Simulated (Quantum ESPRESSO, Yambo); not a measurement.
CF (chair-type functionalised monolayer), treated twice.

The cell holds 4 atoms: 2 C and 2 F. Its edges and angles: a = 2.607 Å, b = 2.607 Å, c = 15.000 Å, α = 90.0°, β = 90.0°, γ = 120.0°. Vacuum lies along c.

```xyz
4
Lattice="2.6065 0.0000 0.0000 -1.3033 2.2573 0.0000 0.0000 0.0000 15.0000" Properties=species:S:1:pos:R:3
C     0.0000    1.5049    7.7458
C     1.3033    0.7524    7.2542
F     0.0000    1.5049    9.1177
F     1.3033    0.7524    5.8823
```

The structure was relaxed with PBE. The runs that relaxed it are not among those shown.

The first (Yambo, G0W0 on PBE, norm-conserving files, 12×12×1 mesh, 118 bands, screening to 176.9 eV, Godby-Needs plasmon pole) moved the gap on the mesh from 3.20 eV to 6.91 eV.

What gap does the second give (Yambo, one-shot Hartree-Fock on PBE, norm-conserving files, 12×12×1 mesh, 118 bands, static)?

12.95 eV, that is +6.04 eV from the first. Without screening, exchange opens the gap far too much.

Wall times in the study that this comes from, which may hold more runs than are used here (CF, 4 atoms, cutoff 74 Ry), all on 8 MPI ranks of Arm Neoverse V2, shared host:

| program | run | level | k-mesh | bands | wall time |
| --- | --- | --- | --- | --- | --- |
| Quantum ESPRESSO's pw.x | SCF | PBE | 15×15×1 | – | 6.7 s |
| Quantum ESPRESSO's pw.x | states at fixed density | PBE | 12×12×1 | 242 | 41 s |

Each time is that of one step. Some steps read the files of earlier runs, which need not all be listed here.

[Paths, hosts, dates, memory and timing lines, banners, echoed tables and standing remarks are left out of the program output.]

[Logs are printed without paths, hosts, clocks, repeated set-up lines and the standing remarks that a program may print on its own settings, such as how far it seeks lower states.]

[Runs of the session that timed out or met a known fault of the program may be left out.]

[Hosts, paths, dates, database ids (printed as entryN), source tags and the programs' standing remarks are cut or masked in the printed files.]

[This study's Quantum ESPRESSO runs used version 7.5.]
